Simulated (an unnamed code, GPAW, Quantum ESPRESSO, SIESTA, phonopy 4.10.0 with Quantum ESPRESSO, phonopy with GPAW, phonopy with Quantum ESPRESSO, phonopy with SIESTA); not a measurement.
**KNbS3 (Pm-3m): modes at Γ in several programs**

Aim: the zone-centre modes of KNbS3 (Pm-3m) from the forces on displaced atoms, in more than one program.

Program: Quantum ESPRESSO 7.5. Level of theory: DFT LDA, plane waves, GBRV ultrasoft pseudopotentials (first level). Results are calculated unless marked as measured.

The structure was built from a prototype and need not be the compound's stable phase.

### 1. Set-up

The structure is cubic, space group Pm-3m (No. 221). The conventional cell has a = 4.861 Å, b = 4.861 Å, c = 4.861 Å, α = 90.00°, β = 90.00°, γ = 90.00°. Nearest to K lie 12 S at 3.44 Å. Nearest to Nb lie 6 S at 2.43 Å. Nearest to S lie 2 Nb at 2.43 Å and 4 K at 3.44 Å. Farther neighbours and most contacts between anions are not listed.

### 2. A first look

A cheap run with smearing and empty bands tells whether the crystal has a gap, which sets the smearing width and the k meshes later on.

This step: DFT LDA, scalar-relativistic, plane waves, PAW; PAW set soft_1 (unnamed code).

Contents of input.yaml:

```yaml
crystal:
  lattice:
    - [4.8608, 0.0, 0.0]
    - [0.0, 4.8608, 0.0]
    - [0.0, 0.0, 4.8608]
  atoms:
    - { symbol: K, position: [0.0, 0.0, 0.0] }
    - { symbol: Nb, position: [0.5, 0.5, 0.5] }
    - { symbol: S, position: [0.5, 0.5, 0.0] }
    - { symbol: S, position: [0.5, 0.0, 0.5] }
    - { symbol: S, position: [0.0, 0.5, 0.5] }
kpoints:
  mp_grid: { grid: [4, 4, 4] }
hamiltonian:
  xc: lda
  pseudopotentials: { kind: paw, paw: { folder: soft_1 }, xc_functional: pbe }
scf:
  occupations: { method: gaussian, width: 0.1 }
output:
  forces: true
  stress: true
  eigenvalues: true
```

On the command line:

```
$ dft run input.yaml --threads 4 --pin off --max-ram 9216MiB --backend cpu --events-out ev --progress --plain --runs-dir out
```

Numbers of over 12 decimals in the logs are rounded to 6 here.

The program printed:

```text
Engine: dft, aarch64-unknown-linux-gnu
Pseudopotentials: kind: paw
Pseudopotential: K, paw, valence charge 9, recommended cutoff 420 eV (normal), soft_1/K.paw
Pseudopotential: Nb, paw, valence charge 13, recommended cutoff 420 eV (normal), soft_1/Nb.paw
Pseudopotential: S, paw, valence charge 6, recommended cutoff 420 eV (normal), soft_1/S.paw
Functional definition: SPW92
  exchange = slater_x
  correlation = pw_c
Crystal: 5 atoms, lattice volume = 114.848 Å³
Basis set: ecut = 420 eV, 2205 PW (Γ)
Bands: 25, of which v1, the nominal top of the filled ones, is band 20 counted from 1 (19 counted from 0)
Symmetry: 48 space group operations
Space group: Pm-3m (ITA 221), of the structure as read, at distance tolerance 4.9e-5 Å
k-points: 10 of 64
Non-local potential: K, projectors of the file, l = 0: 3, l = 1: 2, l = 2: 2
Non-local potential: Nb, projectors of the file, l = 0: 3, l = 1: 2, l = 2: 2, l = 3: 1
[...]
--- Forces (eV/Å), atoms counted from 1 ---
  atom   1  K      0.00000000    -0.00000000    -0.00000000
  atom   2  Nb     0.00000000    -0.00000000    -0.00000000
  atom   3  S     -0.00000000    -0.00000000     0.00000000
  atom   4  S     -0.00000000     0.00000000     0.00000000
  atom   5  S      0.00000000    -0.00000000     0.00000000
  max |Σ_I F_I| component: 4.63e-29 eV/Å
--- Stress (GPa, compression-positive) ---
       -4.602006       0.000000      -0.000000
        0.000000      -4.602006       0.000000
        0.000000       0.000000      -4.602006
  P = ⅓ Tr σ = -4.6020 GPa (-46.020 kbar)
--- Band table (eV; the first three rows and the last of 10) ---
  k-point 0: bands = [... 16 lower, 5.2998, 5.8168, 5.8168, 5.8168, 5.9831, 5.9831, 5.9831, 7.9367, ... 1 higher]
  k-point 1: bands = [... 16 lower, 4.6685, 5.0108, 5.7293, 5.7293, 5.8475, 7.4431, 7.4431, 7.9654, ... 1 higher]
  k-point 2: bands = [... 16 lower, 4.0343, 4.7619, 5.6989, 5.6989, 5.8790, 7.9853, 8.4517, 8.4517, ... 1 higher]
  k-point 9: bands = [... 16 lower, 2.2409, 6.6188, 6.6188, 6.6188, 8.8389, 8.8389, 8.8389, 10.5895, ... 1 higher]
[key lines of the parts left out:]
SCF converged after 8 iterations
Free energy (F): -8552.571275 eV
Fermi energy:    6.285851 eV
```

Elapsed: 0.64 s, on 4 threads of Arm Neoverse V2, shared host; peak memory 0.35 GiB; 2 s of CPU time.

Numbers from this step:

```yaml
pressure: -4.602 GPa
volume_per_atom: 22.97 Å³
gap_on_the_k_mesh: 0 eV
```

No gap opens on this mesh, so smearing is kept; the start stands at -4.6 GPa.

### 3. The level's own cell, Quantum ESPRESSO LDA

A level has its own equilibrium cell, which is sought here; levels that aren't relaxed below take the first one's cell. Plane waves with GBRV ultrasoft potentials: the basis doesn't move with the atoms and converges with the cutoff.

This step: DFT LDA, plane waves, GBRV ultrasoft pseudopotentials (Quantum ESPRESSO 7.5).

Contents of relax.py:

```python
import os
import numpy as np
from ase.io import read, write
from ase.calculators.espresso import Espresso, EspressoProfile
from ase.constraints import FixSymmetry
from ase.optimize import BFGS
from ase.filters import FrechetCellFilter

def calculator(label):
    return Espresso(profile=EspressoProfile(command='mpirun -n 4 pw.x -nk 4', pseudo_dir=os.path.abspath('pseudo')), directory=label,
                    pseudopotentials={'K': 'K.upf', 'Nb': 'Nb.upf', 'S': 'S.upf'}, kpts=(8, 8, 8),
                    input_data=dict(ecutwfc=54.0, ecutrho=324.0, occupations='smearing', smearing='fd', degauss=0.00735, conv_thr=1e-10,
                                    mixing_beta=0.7, electron_maxstep=200, tprnfor=True, tstress=True, disk_io='none'))

atoms = read('POSCAR')
atoms.set_constraint(FixSymmetry(atoms, symprec=1e-3))
atoms.calc = calculator('relax')
opt = BFGS(FrechetCellFilter(atoms), trajectory='relax.traj')
if not opt.run(fmax=0.002, steps=80):
    raise RuntimeError('relaxation not converged')
print('cell', atoms.cell.cellpar().round(4), 'volume per atom', round(atoms.get_volume() / len(atoms), 4))
```

Contents of POSCAR:

```
K  Nb S 
 1.0000000000000000
     4.8608000000000002    0.0000000000000000    0.0000000000000000
     0.0000000000000000    4.8608000000000002    0.0000000000000000
     0.0000000000000000    0.0000000000000000    4.8608000000000002
 K   Nb  S  
   1   1   3
Direct
  0.0000000000000000  0.0000000000000000  0.0000000000000000
  0.5000000000000000  0.5000000000000000  0.5000000000000000
  0.5000000000000000  0.5000000000000000  0.0000000000000000
  0.5000000000000000  0.0000000000000000  0.5000000000000000
  0.0000000000000000  0.5000000000000000  0.5000000000000000
```

On the command line:

```
$ python relax.py
```

The program printed:

```text
[clock times left out]
Step          Energy          fmax
BFGS:    0    -3370.111188        0.605633
BFGS:    1    -3370.126111        0.549899
BFGS:    2    -3370.192201        0.037554
BFGS:    3    -3370.192567        0.002120
BFGS:    4    -3370.192564        0.000080
cell [ 4.7752  4.7752  4.7752 90.     90.     90.    ] volume per atom 21.7771
```

Relaxation path:

```
step  energy less that of the first step (eV)  volume (Å³)
   1                                   0.0000       114.85
   2                                  -0.0149       114.25
   3                                  -0.0810       108.55
   4                                  -0.0814       108.90
   5                                  -0.0814       108.89
```

```
conventional cell, symmetrised  before  after  change
                         a (Å)   4.861  4.775  -1.8 %
                         b (Å)   4.861  4.775  -1.8 %
                         c (Å)   4.861  4.775  -1.8 %
              volume (Å³/atom)   22.97  21.78  -5.2 %
```

Final coordinates:

```
K Nb S
1.0
     4.77519    0.00000    0.00000
     0.00000    4.77519    0.00000
     0.00000    0.00000    4.77519
K Nb S
1 1 3
Direct
  0.00000 0.00000 0.00000
  0.50000 0.50000 0.50000
  0.50000 0.50000 0.00000
  0.50000 0.00000 0.50000
  0.00000 0.50000 0.50000
```

Numbers from this step:

- volume per atom: 21.78 Å³

The cutoff is raised for this step, since the stress converges more slowly than the forces and a low one would shrink the cell.

### 4. Displaced cells, Quantum ESPRESSO LDA (own cell)

At the zone centre all cells move alike, so single atoms of the unit cell are moved, by 0.02 Å along the few directions that symmetry leaves unlike.

Contents of forces.py:

```python
import os
import numpy as np
from ase.io import read, write
from ase.calculators.espresso import Espresso, EspressoProfile
from glob import glob

def calculator(label):
    return Espresso(profile=EspressoProfile(command='mpirun -n 4 pw.x -nk 4', pseudo_dir=os.path.abspath('pseudo')), directory=label,
                    pseudopotentials={'K': 'K.upf', 'Nb': 'Nb.upf', 'S': 'S.upf'}, kpts=(8, 8, 8),
                    input_data=dict(ecutwfc=40.0, ecutrho=240.0, occupations='smearing', smearing='fd', degauss=0.00735, conv_thr=1e-10,
                                    mixing_beta=0.7, electron_maxstep=200, tprnfor=True, tstress=False, disk_io='none'))

forces = []
for name in sorted(glob('POSCAR-*')):
    atoms = read(name, format='vasp')
    atoms.calc = calculator(name.replace('POSCAR', 'disp'))
    forces.append(atoms.get_forces())
    print(name, 'energy', round(atoms.get_potential_energy(), 6), 'eV  largest force', round(float(abs(forces[-1]).max()), 5), 'eV/A', flush=True)
np.save('forces.npy', np.array(forces))
```

Contents of POSCAR:

```
K  Nb S 
 1.0000000000000000
     4.7751859999999979    0.0000000000000000    0.0000000000000000
     0.0000000000000000    4.7751859999999979    0.0000000000000000
     0.0000000000000000    0.0000000000000000    4.7751859999999979
 K   Nb  S  
   1   1   3
Direct
  0.0000000000000000  0.0000000000000000  0.0000000000000000
  0.5000000000000000  0.5000000000000000  0.5000000000000000
  0.5000000000000000  0.5000000000000000  0.0000000000000000
  0.5000000000000000  0.0000000000000000  0.5000000000000000
  0.0000000000000000  0.5000000000000000  0.5000000000000000
```

Contents of displace.py:

```python
import phonopy
from phonopy.interface.calculator import read_crystal_structure, write_supercells_with_displacements

cell, info = read_crystal_structure('POSCAR', interface_mode='vasp')
ph = phonopy.Phonopy(cell, supercell_matrix=[1, 1, 1], primitive_matrix='P')
ph.generate_displacements(distance=0.02)
write_supercells_with_displacements('vasp', ph.supercell, ph.supercells_with_displacements)
ph.save('phonopy_disp.yaml')
print(len(ph.supercells_with_displacements), 'displaced supercells of', len(ph.supercell), 'atoms')
```

On the command line:

```
$ python displace.py
$ python forces.py
```

The program printed:

```text
POSCAR-001 energy -3370.149605 eV  largest force 0.02038 eV/A
POSCAR-002 energy -3370.149074 eV  largest force 0.10528 eV/A
POSCAR-003 energy -3370.148392 eV  largest force 0.17005 eV/A
```

The largest force components lie between 0.020 and 0.17 eV/Å. The forces are taken at 40 Ry, well under the cutoff of the relaxation, so they carry a larger basis error.

### 5. From forces to phonons, Quantum ESPRESSO LDA (own cell)

Forces over shifts give the constants, symmetry fills in the rest, and the drift of the forces is removed so that the acoustic modes vanish at Γ.

Contents of phonons.py:

```python
import numpy as np
import phonopy

ph = phonopy.load('phonopy_disp.yaml', produce_fc=False, is_nac=False)
f = np.load('forces.npy')
ph.forces = f - f.mean(axis=1, keepdims=True)
ph.produce_force_constants()
ph.symmetrize_force_constants()
ph.run_qpoints([[0, 0, 0]])
print('THz', np.round(ph.qpoints.frequencies[0], 3))
ph.set_irreps([0, 0, 0], degeneracy_tolerance=0.05)
ph.show_irreps()
```

On the command line:

```
$ python phonons.py
```

The program printed:

```text
THz [-0.    -0.     0.     2.393  2.393  2.393  3.509  3.509  3.509  3.699
  3.699  3.699 10.593 10.593 10.593]

-------------------------------
  Irreducible representations
-------------------------------
q-point: [0. 0. 0.]
Point group: m-3m
Point group at q-point: m-3m

Original rotation matrices:

     1         2         3         4         5         6
 --------  --------  --------  --------  --------  --------
  1  0  0  -1  0  0   0 -1  0   0  1  0  -1  0  0   1  0  0
  0  1  0   0 -1  0   1  0  0  -1  0  0   0 -1  0   0  1  0
  0  0  1   0  0 -1   0  0  1   0  0 -1   0  0  1   0  0 -1

     7         8         9        10        11        12
 --------  --------  --------  --------  --------  --------
  0  1  0   0 -1  0   1  0  0  -1  0  0   0 -1  0   0  1  0
 -1  0  0   1  0  0   0 -1  0   0  1  0  -1  0  0   1  0  0
  0  0  1   0  0 -1   0  0 -1   0  0  1   0  0 -1   0  0  1

    13        14        15        16        17        18
 --------  --------  --------  --------  --------  --------
 -1  0  0   1  0  0   0  1  0   0 -1  0   0  0  1   0  0 -1
  0  1  0   0 -1  0   1  0  0  -1  0  0   1  0  0  -1  0  0
  0  0 -1   0  0  1   0  0 -1   0  0  1   0  1  0   0 -1  0

    19        20        21        22        23        24
 --------  --------  --------  --------  --------  --------
  0  0  1   0  0 -1   0  0  1   0  0 -1   0  0  1   0  0 -1
  0 -1  0   0  1  0  -1  0  0   1  0  0   0  1  0   0 -1  0
  1  0  0  -1  0  0   0 -1  0   0  1  0  -1  0  0   1  0  0

    25        26        27        28        29        30
 --------  --------  --------  --------  --------  --------
  0  0 -1   0  0  1   0  0 -1   0  0  1   0  0 -1   0  0  1
  1  0  0  -1  0  0   0 -1  0   0  1  0  -1  0  0   1  0  0
  0 -1  0   0  1  0  -1  0  0   1  0  0   0  1  0   0 -1  0

    31        32        33        34        35        36
 --------  --------  --------  --------  --------  --------
  0  0 -1   0  0  1   0  1  0   0 -1  0   1  0  0  -1  0  0
[...]
37        38        39        40        41        42
 --------  --------  --------  --------  --------  --------
[...]
43        44        45        46        47        48
 --------  --------  --------  --------  --------  --------
[...]
Transformation matrix:

 1.000  0.000  0.000
 0.000  1.000  0.000
 0.000  0.000  1.000

Rotation matrices after transformation matrix:

     E         i        C4        S4       C4^2       sgh
 --------  --------  --------  --------  --------  --------
[...]
C4        S4       C4^2       sgh       C2        sgd
 --------  --------  --------  --------  --------  --------
[...]
C4^2       sgh       C2        sgd       C3        S6
 --------  --------  --------  --------  --------  --------
[...]
C2        sgd       C3        S6        C4        S4
 --------  --------  --------  --------  --------  --------
[...]
C3        S6        C2        sgd       C3        S6
 --------  --------  --------  --------  --------  --------
[...]
C4        S4        C3        S6        C4        S4
 --------  --------  --------  --------  --------  --------
[...]
0  1  0   0 -1  0   0  0  1   0  0 -1   0  0  1   0  0 -1
  1  0  0  -1  0  0   1  0  0  -1  0  0   0 -1  0   0  1  0

    C3        S6        C2        sgd       C3        S6
 --------  --------  --------  --------  --------  --------
  0 -1  0   0  1  0  -1  0  0   1  0  0   0 -1  0   0  1  0
  0  0  1   0  0 -1   0  0  1   0  0 -1   0  0 -1   0  0  1
 -1  0  0   1  0  0   0  1  0   0 -1  0   1  0  0  -1  0  0

    C2        sgd       C3        S6        C4        S4
 --------  --------  --------  --------  --------  --------
 -1  0  0   1  0  0   0  1  0   0 -1  0   1  0  0  -1  0  0
  0  0 -1   0  0  1   0  0 -1   0  0  1   0  0 -1   0  0  1
  0 -1  0   0  1  0  -1  0  0   1  0  0   0  1  0   0 -1  0

Character table:

  1 (  -0.000): T1u
    ( 3,   0.0) ( 3, 180.0) ( 1,   0.0) ( 1, 180.0) ( 1, 180.0) ( 1,   0.0)
    ( 1,   0.0) ( 1, 180.0) ( 1, 180.0) ( 1,   0.0) ( 1, 180.0) ( 1,   0.0)
    ( 1, 180.0) ( 1,   0.0) ( 1, 180.0) ( 1,   0.0) ( 0,   0.0) ( 0,   0.0)
    ( 1, 180.0) ( 1,   0.0) ( 0,   0.0) ( 0,   0.0) ( 1,   0.0) ( 1, 180.0)
    ( 0,   0.0) ( 0,   0.0) ( 1, 180.0) ( 1,   0.0) ( 0,   0.0) ( 0,   0.0)
    ( 1,   0.0) ( 1, 180.0) ( 0,   0.0) ( 0,   0.0) ( 1,   0.0) ( 1, 180.0)
    ( 0,   0.0) ( 0,   0.0) ( 1, 180.0) ( 1,   0.0) ( 0,   0.0) ( 0,   0.0)
    ( 1, 180.0) ( 1,   0.0) ( 0,   0.0) ( 0,   0.0) ( 1,   0.0) ( 1, 180.0)

  4 (   2.393): T1u
    ( 3,   0.0) ( 3, 180.0) ( 1,   0.0) ( 1, 180.0) ( 1, 180.0) ( 1,   0.0)
    ( 1,   0.0) ( 1, 180.0) ( 1, 180.0) ( 1,   0.0) ( 1, 180.0) ( 1,   0.0)
    ( 1, 180.0) ( 1,   0.0) ( 1, 180.0) ( 1,   0.0) ( 0,   0.0) ( 0,   0.0)
    ( 1, 180.0) ( 1,   0.0) ( 0,   0.0) ( 0,   0.0) ( 1,   0.0) ( 1, 180.0)
    ( 0,   0.0) ( 0,   0.0) ( 1, 180.0) ( 1,   0.0) ( 0,   0.0) ( 0,   0.0)
    ( 1,   0.0) ( 1, 180.0) ( 0,   0.0) ( 0,   0.0) ( 1,   0.0) ( 1, 180.0)
    ( 0,   0.0) ( 0,   0.0) ( 1, 180.0) ( 1,   0.0) ( 0,   0.0) ( 0,   0.0)
    ( 1, 180.0) ( 1,   0.0) ( 0,   0.0) ( 0,   0.0) ( 1,   0.0) ( 1, 180.0)

  7 (   3.509): T1u
[...]
10 (   3.699): T2u
[...]
13 (  10.593): T1u
    ( 3,   0.0) ( 3, 180.0) ( 1,   0.0) ( 1, 180.0) ( 1, 180.0) ( 1,   0.0)
    ( 1,   0.0) ( 1, 180.0) ( 1, 180.0) ( 1,   0.0) ( 1, 180.0) ( 1,   0.0)
    ( 1, 180.0) ( 1,   0.0) ( 1, 180.0) ( 1,   0.0) ( 0,   0.0) ( 0,   0.0)
    ( 1, 180.0) ( 1,   0.0) ( 0,   0.0) ( 0,   0.0) ( 1,   0.0) ( 1, 180.0)
    ( 0,   0.0) ( 0,   0.0) ( 1, 180.0) ( 1,   0.0) ( 0,   0.0) ( 0,   0.0)
    ( 1,   0.0) ( 1, 180.0) ( 0,   0.0) ( 0,   0.0) ( 1,   0.0) ( 1, 180.0)
    ( 0,   0.0) ( 0,   0.0) ( 1, 180.0) ( 1,   0.0) ( 0,   0.0) ( 0,   0.0)
    ( 1, 180.0) ( 1,   0.0) ( 0,   0.0) ( 0,   0.0) ( 1,   0.0) ( 1, 180.0)
```

Numbers from this step:

```
highest optical zone-centre mode (no LO-TO term) : 353.4 cm⁻¹
lowest optical zone-centre mode                  : 79.82 cm⁻¹
```

No LO-TO term; unit eigenvectors of the mass-weighted matrix. The modes at Γ (shares of kinetic energy by element, %):

```
mode  frequency (cm⁻¹)  symmetry  K %  Nb %  S %
   1               0.0       T1u   17    41   42
   2               0.0       T1u   17    41   42
   3               0.0       T1u   17    41   42
   4              79.8       T1u   58    37    4
   5              79.8       T1u   58    37    4
   6              79.8       T1u   58    37    4
   7             117.0       T1u   25    17   59
   8             117.0       T1u   25    17   59
   9             117.0       T1u   25    17   59
  10             123.4       T2u    0     0  100
  11             123.4       T2u    0     0  100
  12             123.4       T2u    0     0  100
  13             353.4       T1u    0     5   95
  14             353.4       T1u    0     5   95
  15             353.4       T1u    0     5   95
```

Displacements in mode 5 (79.8 cm⁻¹), the largest set to 1:
```
K1   0.00  0.19  1.00
Nb2  0.00 -0.10 -0.52
S3   0.00  0.04 -0.11
S4   0.00 -0.02  0.20
S5   0.00  0.04  0.20
```

Displacements in mode 14 (353.4 cm⁻¹), the largest set to 1:
```
K1   0.00  0.00  0.01
Nb2  0.00  0.06 -0.15
S3   0.00  0.13  1.00
S4   0.00 -0.44 -0.29
S5   0.00  0.13 -0.29
```

The lowest optical mode at Γ lies at 80 cm⁻¹.

### 6. The level's own cell, GPAW LDA

A level has its own equilibrium cell, which is sought here; levels that aren't relaxed below take the first one's cell. Plane waves don't move with the atoms and converge with the cutoff; the PAW setups add fixed atomic parts.

This step: DFT LDA, scalar-relativistic, plane waves, GPAW PAW setups (GPAW 26.7.0).

Contents of relax.py:

```python
import os
import numpy as np
from ase.io import read, write
from gpaw import GPAW, PW, FermiDirac
from ase.constraints import FixSymmetry
from ase.optimize import BFGS
from ase.filters import FrechetCellFilter

def calculator(label):
    return GPAW(mode=PW(650), xc='LDA', kpts={'size': (8, 8, 8), 'gamma': True}, occupations=FermiDirac(0.1),
                convergence={'forces': 1e-4, 'density': 1e-7}, maxiter=200, txt=label + '.txt')

atoms = read('POSCAR')
atoms.set_constraint(FixSymmetry(atoms, symprec=1e-3))
atoms.calc = calculator('relax')
opt = BFGS(FrechetCellFilter(atoms), trajectory='relax.traj')
if not opt.run(fmax=0.002, steps=80):
    raise RuntimeError('relaxation not converged')
print('cell', atoms.cell.cellpar().round(4), 'volume per atom', round(atoms.get_volume() / len(atoms), 4))
```

POSCAR is that of step 4.

On the command line:

```
$ mpirun -n 4 gpaw python relax.py
```

The program printed:

```text
[clock times left out]
Step          Energy          fmax
BFGS:    0      -32.034080        0.045818
BFGS:    1      -32.034124        0.041119
BFGS:    2      -32.034341        0.000224
cell [ 4.7691  4.7691  4.7691 90.     90.     90.    ] volume per atom 21.6939
cell [ 4.7691  4.7691  4.7691 90.     90.     90.    ] volume per atom 21.6939
cell [ 4.7691  4.7691  4.7691 90.     90.     90.    ] volume per atom 21.6939
cell [ 4.7691  4.7691  4.7691 90.     90.     90.    ] volume per atom 21.6939
```

Step by step:

```
step  energy less that of the first step (eV)  volume (Å³)
   1                                   0.0000       108.89
   2                                   0.0000       108.84
   3                                  -0.0003       108.47
```

```
conventional cell, symmetrised  before  after  change
                         a (Å)   4.775  4.769  -0.1 %
                         b (Å)   4.775  4.769  -0.1 %
                         c (Å)   4.775  4.769  -0.1 %
              volume (Å³/atom)   21.78  21.69  -0.4 %
```

Final coordinates:

```
K Nb S
1.0
     4.76909    0.00000    0.00000
     0.00000    4.76909    0.00000
     0.00000    0.00000    4.76909
K Nb S
1 1 3
Direct
  0.00000 0.00000 0.00000
  0.50000 0.50000 0.50000
  0.50000 0.50000 0.00000
  0.50000 0.00000 0.50000
  0.00000 0.50000 0.50000
```

Numbers from this step:

```yaml
volume_per_atom: 21.69 Å³
```

Its volume is 0.4 % below that of the first level. The cutoff is raised for this step, since the stress converges more slowly than the forces and a low one would shrink the cell.

[end of part 1 of 3]

[Host names and launcher messages were left out of these logs when they were recorded.]

[Logs are printed without paths, hosts, clocks, repeated set-up lines and the standing remarks that a program may print on its own settings, such as how far it seeks lower states.]

[Hosts, paths, dates, database ids (printed as entryN), source tags and the programs' standing remarks are cut or masked in the printed files.]
